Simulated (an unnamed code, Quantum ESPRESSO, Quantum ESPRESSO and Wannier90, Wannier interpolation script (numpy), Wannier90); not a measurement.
## 1T NiSe2 monolayer: spin Hall conductivity from Wannier functions

How well does 1T NiSe2 monolayer turn a charge current into a spin current?

Program: Quantum ESPRESSO and Wannier90. Level of theory: PBE, plane waves, spinors with spin–orbit coupling; Wannier interpolation. Results are calculated unless marked as measured.

Most raw output is cut from this account.

## 1. Set-up

The cell holds 3 atoms: 1 Ni and 2 Se. Cell: a = 3.348 Å, b = 3.348 Å, c = 15.820 Å, α = 90.0°, β = 90.0°, γ = 120.0°. own sheet built from covalent radii, 13 A of vacuum; start for a relaxation. Vacuum lies along c.

 

## 2. Coarse relaxation

The built sheet is only a guess, so atoms and in-plane cell are relaxed first, cheaply: no spin–orbit coupling and a coarse mesh. The height of the cell is held.

input.yaml reads:

```yaml
crystal:
  lattice:
    - [3.34768, 0.0, 0.0]
    - [-1.67384, 2.899176, 0.0]
    - [0.0, 0.0, 15.82]
  atoms:
    - { symbol: Ni, position: [0.0, 0.0, 0.5] }
    - { symbol: Se, position: [0.33333333, 0.66666667, 0.58899497] }
    - { symbol: Se, position: [0.66666667, 0.33333333, 0.41100503] }
kpoints:
  mp_grid: { grid: [6, 6, 1] }
scf:
  occupations: { method: fermi_dirac, width: 0.05 }
  max_iter: 100
hamiltonian:
  xc: pbe
relax:
  adjacent_minimum: "off"
  f_tol: 0.05
  max_steps: 40
  cell: { fix: [c, alpha, beta] }
```

Run with:

```bash
> dft run input.yaml --threads 4 --pin off --max-ram 10240MiB --backend cpu --events-out ev --progress --plain --runs-dir out
```

Run time: 4.7 s. Hardware: 4 threads of Arm Neoverse V2, shared host; peak memory 0.46 GiB.

Relaxation path:

```tsv
step	energy less that of the first step (eV)	largest force component (eV/Å)	pressure (GPa)	volume (Å³)
1	0.0000	0.3086	0.59	153.54
2	-0.1390	0.2820	0.15	164.43
3	-0.1191	0.4686	-0.01	180.33
4	-0.1764	0.0215	0.01	171.35
5*	-0.1782	0.0228	0.03	171.35
6	-0.1784	0.0088	0.01	172.14
7*	-0.1784	0.0088	0.01	172.14
```

Relaxation steps marked * repeat the geometry before them on a plane-wave basis chosen anew for their cell, so energy and pressure can jump there. Relaxation step 3 was tried and not accepted.

Forces are held to the 12 operations that the run works with; a distortion that breaks them can't arise in this run.

```tsv
cell as run	before	after	change
a (Å)	3.348	3.545	+5.9 %
b (Å)	3.348	3.545	+5.9 %
```

The atoms that moved most (Å, along periodic axes as changes of fractional coordinates times the final cell, across vacuum about the mean position):

```tsv
atom	dx	dy	dz	length
Se2	0.000	0.000	-0.172	0.172
Se3	0.000	0.000	0.172	0.172
```

The relaxed structure:

```
Ni Se
1.0
     3.54468    0.00000    0.00000
    -1.77234    3.06978    0.00000
     0.00000    0.00000   15.82000
Ni Se
1 2
Direct
  0.00000 0.00000 0.50000
  0.33333 0.66667 0.57811
  0.66667 0.33333 0.42189
```

## 3. Relaxation

A finer mesh and a tighter force limit finish the relaxation; a new start also renews the basis for the changed cell.

input.yaml reads:

```yaml
crystal:
  lattice:
    - [3.5446802136, 0.0, 0.0]
    - [-1.7723401068, 3.0697831132, 0.0]
    - [0.0, 0.0, 15.82]
  atoms:
    - { symbol: Ni, position: [0.0, 0.0, 0.5] }
    - { symbol: Se, position: [0.3333333333, 0.6666666667, 0.5781127131] }
    - { symbol: Se, position: [0.6666666667, 0.3333333333, 0.4218872869] }
kpoints:
  mp_grid: { grid: [8, 8, 1] }
scf:
  occupations: { method: fermi_dirac, width: 0.05 }
  max_iter: 100
hamiltonian:
  xc: pbe
relax:
  adjacent_minimum: "off"
  f_tol: 0.01
  max_steps: 60
  cell: { fix: [c, alpha, beta] }
```

Wall time 2.8 s (4 threads); peak memory 0.47 GiB; 9.4 s of CPU time.

Step by step:

```tsv
step	energy less that of the first step (eV)	largest force component (eV/Å)	pressure (GPa)	volume (Å³)
1	0.0000	0.0251	-0.04	172.14
2	-0.0004	0.0133	-0.03	171.35
3	-0.0004	0.0031	-0.01	171.32
4*	-0.0004	0.0031	-0.01	171.32
```

Relaxation steps marked * repeat the geometry before them on a plane-wave basis chosen anew for their cell, so energy and pressure can jump there.

The run keeps the 12 symmetry operations that it works with, so distortions that break them were not tested.

```tsv
cell as run	before	after	change
a (Å)	3.545	3.536	-0.2 %
b (Å)	3.545	3.536	-0.2 %
```

The relaxed structure:

```
Ni Se
1.0
     3.53623    0.00000    0.00000
    -1.76811    3.06246    0.00000
     0.00000    0.00000   15.82000
Ni Se
1 2
Direct
  0.00000 0.00000 0.50000
  0.33333 0.66667 0.57856
  0.66667 0.33333 0.42144
```

The relaxations use PAW potentials, the runs below norm-conserving ones.

## 4. SCF on spinors

A spin Hall current needs spin–orbit coupling here, so the states are spinors from the start. The run fixes the density and the energy scale for the windows of the Wannier step.

scf.in reads:

```
&control
  calculation = 'scf', prefix = 'w', outdir = './tmp', pseudo_dir = './pseudo'
/
&system
  ibrav = 0, nat = 3, ntyp = 2
  ecutwfc = 83
  occupations = 'smearing', smearing = 'fd', degauss = 0.003675
  nbnd = 59
  noncolin = .true., lspinorb = .true.
/
&electrons
  conv_thr = 1e-09, mixing_beta = 0.4, mixing_mode = 'plain', electron_maxstep = 100
/
CELL_PARAMETERS angstrom
 3.53622873 0.00000000 -0.00000000
 -1.76811437 3.06246392 0.00000000
 -0.00000000 0.00000000 15.82000000
ATOMIC_SPECIES
 Ni 1.0 Ni.upf
 Se 1.0 Se.upf
ATOMIC_POSITIONS crystal
 Ni 0.00000000 0.00000000 0.50000000
 Se 0.33333333 0.66666667 0.57855926
 Se 0.66666667 0.33333333 0.42144074
K_POINTS automatic
 7 7 1 0 0 0
```

Run with:

```bash
> OMP_NUM_THREADS=1 mpirun -n 4 pw.x -nk 4 -in scf.in > scf.out
```

This step gave:

```
Fermi energy : 0.6194 eV
```

The run, held to time reversal, converged; its Fermi energy lies at 0.62 eV on this program's zero.

## 5. Reference path

A path that lies mostly off the mesh serves as the test of the interpolation.

bands.in reads:

```
&control
  calculation = 'bands', prefix = 'w', outdir = './tmp', pseudo_dir = './pseudo', verbosity = 'low'
/
&system
  ibrav = 0, nat = 3, ntyp = 2
  ecutwfc = 83
  occupations = 'smearing', smearing = 'fd', degauss = 0.003675
  nbnd = 59
  noncolin = .true., lspinorb = .true.
/
&electrons
  conv_thr = 1e-09, mixing_beta = 0.4, mixing_mode = 'plain', electron_maxstep = 100, diago_full_acc = .true.
/
CELL_PARAMETERS angstrom
 3.53622873 0.00000000 -0.00000000
 -1.76811437 3.06246392 0.00000000
 -0.00000000 0.00000000 15.82000000
ATOMIC_SPECIES
 Ni 1.0 Ni.upf
 Se 1.0 Se.upf
ATOMIC_POSITIONS crystal
 Ni 0.00000000 0.00000000 0.50000000
 Se 0.33333333 0.66666667 0.57855926
 Se 0.66666667 0.33333333 0.42144074
K_POINTS crystal_b
4
 0.00000000 0.00000000 0.00000000 10
 0.50000000 0.00000000 -0.00000000 10
 0.33333333 0.33333333 0.00000000 10
 0.00000000 0.00000000 0.00000000 10
```

Run with:

```bash
> OMP_NUM_THREADS=1 mpirun -n 4 pw.x -nk 4 -in bands.in > bands.out
```

## 6. Non-self-consistent run

This interface needs every point of a uniform mesh, without symmetry, and many empty states for the outer window.

nscf.in reads:

```
&control
  calculation = 'nscf', prefix = 'w', outdir = './tmp', pseudo_dir = './pseudo', verbosity = 'low'
/
&system
  ibrav = 0, nat = 3, ntyp = 2
  ecutwfc = 83
  occupations = 'smearing', smearing = 'fd', degauss = 0.003675
  nbnd = 122
  noncolin = .true., lspinorb = .true.
  nosym = .true., noinv = .true.
/
&electrons
  conv_thr = 1e-09, mixing_beta = 0.4, mixing_mode = 'plain', electron_maxstep = 100, diago_full_acc = .true.
/
CELL_PARAMETERS angstrom
 3.53622873 0.00000000 -0.00000000
 -1.76811437 3.06246392 0.00000000
 -0.00000000 0.00000000 15.82000000
ATOMIC_SPECIES
 Ni 1.0 Ni.upf
 Se 1.0 Se.upf
ATOMIC_POSITIONS crystal
 Ni 0.00000000 0.00000000 0.50000000
 Se 0.33333333 0.66666667 0.57855926
 Se 0.66666667 0.33333333 0.42144074
K_POINTS crystal
25
 0.0000000000 0.0000000000 0.0000000000 0.04000000
 0.0000000000 0.2000000000 0.0000000000 0.04000000
 0.0000000000 0.4000000000 0.0000000000 0.04000000
 ... (the rest of the uniform mesh)
```

Run with:

```bash
> OMP_NUM_THREADS=1 mpirun -n 4 pw.x -nk 4 -in nscf.in > nscf.out
```

## 7. Overlaps, projections and spin matrices

Overlaps between neighbouring points give spreads and the position operator; the spin matrices serve the spin current.

pw2wan.in reads:

```
&inputpp
  outdir = './tmp', prefix = 'w', seedname = 'w'
  write_mmn = .true., write_amn = .true., write_spn = .true., spn_formatted = .true.
/
```

Run with:

```bash
> OMP_NUM_THREADS=1 mpirun -n 4 pw2wannier90.x -in pw2wan.in > pw2wannier90.out
```

## 8. Wannier90

The subspace is chosen for smoothness across the zone with the frozen states kept; with no localisation steps the functions are the projections of the trial orbitals on that subspace.

w.win reads:

```
num_wann = 28
num_bands = 94
exclude_bands = 1-28
dis_win_max = 20.85
dis_froz_max = 3.75
dis_num_iter = 40
dis_conv_tol = 1e-7
dis_mix_ratio = 0.8
num_iter = 0
conv_tol = 1e-6
conv_window = 4
num_print_cycles = 50
guiding_centres = true
spinors = true
spn_formatted = true
write_u_matrices = true
begin projections
f=0.000000,0.000000,0.500000:s;d
f=0.333333,0.666667,0.578559:s;p
f=0.666667,0.333333,0.421441:s;p
end projections
begin unit_cell_cart
ang
 3.53622873 0.00000000 -0.00000000
 -1.76811437 3.06246392 0.00000000
 -0.00000000 0.00000000 15.82000000
end unit_cell_cart
begin atoms_frac
Ni 0.00000000 0.00000000 0.50000000
Se 0.33333333 0.66666667 0.57855926
Se 0.66666667 0.33333333 0.42144074
end atoms_frac
mp_grid = 5 5 1
begin kpoints
 0.0000000000 0.0000000000 0.0000000000
 0.0000000000 0.2000000000 0.0000000000
 0.0000000000 0.4000000000 0.0000000000
 ... (the rest of the uniform mesh)
end kpoints
```

Run with:

```bash
> OMP_NUM_THREADS=1 mpirun -n 4 wannier90.x w > wannier90.out
```

Wannier90's subspace iteration was stopped at its cap, which is common practice; the check of the interpolation is the first test of the model.

This step gave:

- gauge-invariant spread: 26.49 Å²
- diagonal spread: 0.03917 Å²
- off-diagonal spread: 10.32 Å²
- total spread: 36.85 Å²

## 9. Check of the interpolation

Before any sum the model is held against the path.

w.win reads:

```
(the same file with)
geninterp = true
```

Run with:

```bash
> OMP_NUM_THREADS=1 postw90.x w > geninterp.out
```

Wannier model against the run's bands. The electronic bands at the labelled points (eV, zero at the Fermi level; # counts the bands kept):

```tsv
point	#15	#16	#17	#18	#19	#20	#21	#22
Γ	-0.36	-0.36	-0.07	-0.07	1.22	1.22	1.41	1.41
halfway	-1.19	-1.19	-0.90	-0.90	0.01	0.01	1.18	1.18
M	-2.17	-2.17	-2.15	-2.15	0.66	0.66	1.15	1.15
halfway	-1.95	-1.95	-1.78	-1.78	0.38	0.38	0.64	0.64
K	-1.85	-1.85	-1.79	-1.79	0.27	0.27	0.33	0.33
halfway	-1.64	-1.64	-0.76	-0.76	0.31	0.31	0.57	0.57
Γ	-0.36	-0.36	-0.07	-0.07	1.22	1.22	1.41	1.41
```

The same for DFT:

```tsv
point	#15	#16	#17	#18	#19	#20	#21	#22
Γ	-0.36	-0.36	-0.07	-0.07	1.22	1.22	1.41	1.41
M	-2.17	-2.17	-2.14	-2.14	0.67	0.67	1.14	1.14
K	-1.84	-1.84	-1.78	-1.78	0.25	0.25	0.31	0.31
Γ	-0.36	-0.36	-0.07	-0.07	1.22	1.22	1.41	1.41
```

This step gave:

| Property | Result |
| --- | --- |
| miss along the path near the Fermi energy, r.m.s. | 0.0157 eV |
| miss along the path near the Fermi energy, largest | 0.0575 eV |

## 10. Berry-phase sums

Now the model is summed over the zone. Several meshes show the convergence; the finer ones use the symmetry of the state to skip equivalent points.

A script takes Wannier90's subspace and gauge as they are, with no iterations of its own, and reads the exact spin matrices. Pairs of states closer than 0.02 eV are damped in the spin and orbital sums (the key broadening serves the optics alone). Meshes are rounded to multiples of the Wannier mesh, and the results are averaged over the point group, which imposes its zeros and equalities. The cell holds 15.8 Å along the normal, vacuum included. Logs give S/cm of that cell; tables and results give the sheet's conductance, and components with a current or field along the normal have no meaning.

berry.in reads:

```
seed = w
model = wannier90
reduce_mesh = true
fermi_energy = 0.68475
temperature = 100
threads = 4
meshes = 55 55 1  115 115 1  170 170 1
outer_window = -14.57 20.85
frozen_window = -14.57 3.75
broadening = 0.2
```

Run with:

```bash
> python berry.py berry.in
```

Elapsed: 3.6 s, on 4 threads; peak memory 0.19 GiB; 11 s of CPU time.

The coarse mesh showed a gap, so the Fermi energy was left as typed; on the dense mesh the bands cross it and the electron count is off, so these sums are not taken as properties.

Numbers from this step:

- least singular value of the projections: 0.4310
- miss along the path near the Fermi energy, r.m.s.: 0.0157 eV
- miss along the path near the Fermi energy, largest: 0.0575 eV

## 11. Results

| Item | Value |
| --- | --- |
| Hall conductivities | none obtained |

In words: No Hall value is taken from this chain: the electron count at the typed Fermi energy is off, as told above.

[Logs and program files are shortened in this print: banners, set-up blocks, solver, clock and traceback lines can be left out without a mark of their own.]

[Logs are printed without paths, hosts, clocks, repeated set-up lines and the standing remarks that a program may print on its own settings, such as how far it seeks lower states.]

[Hosts, paths, dates, database ids (printed as entryN), source tags and the programs' standing remarks are cut or masked in the printed files.]

[Where a cell is said to come from a database of computed structures, the database is the Materials Project.]

[Lattice constants of own cells that a recipe calls measured were typed without a cited source.]

[This study's Quantum ESPRESSO runs used version 7.5.]
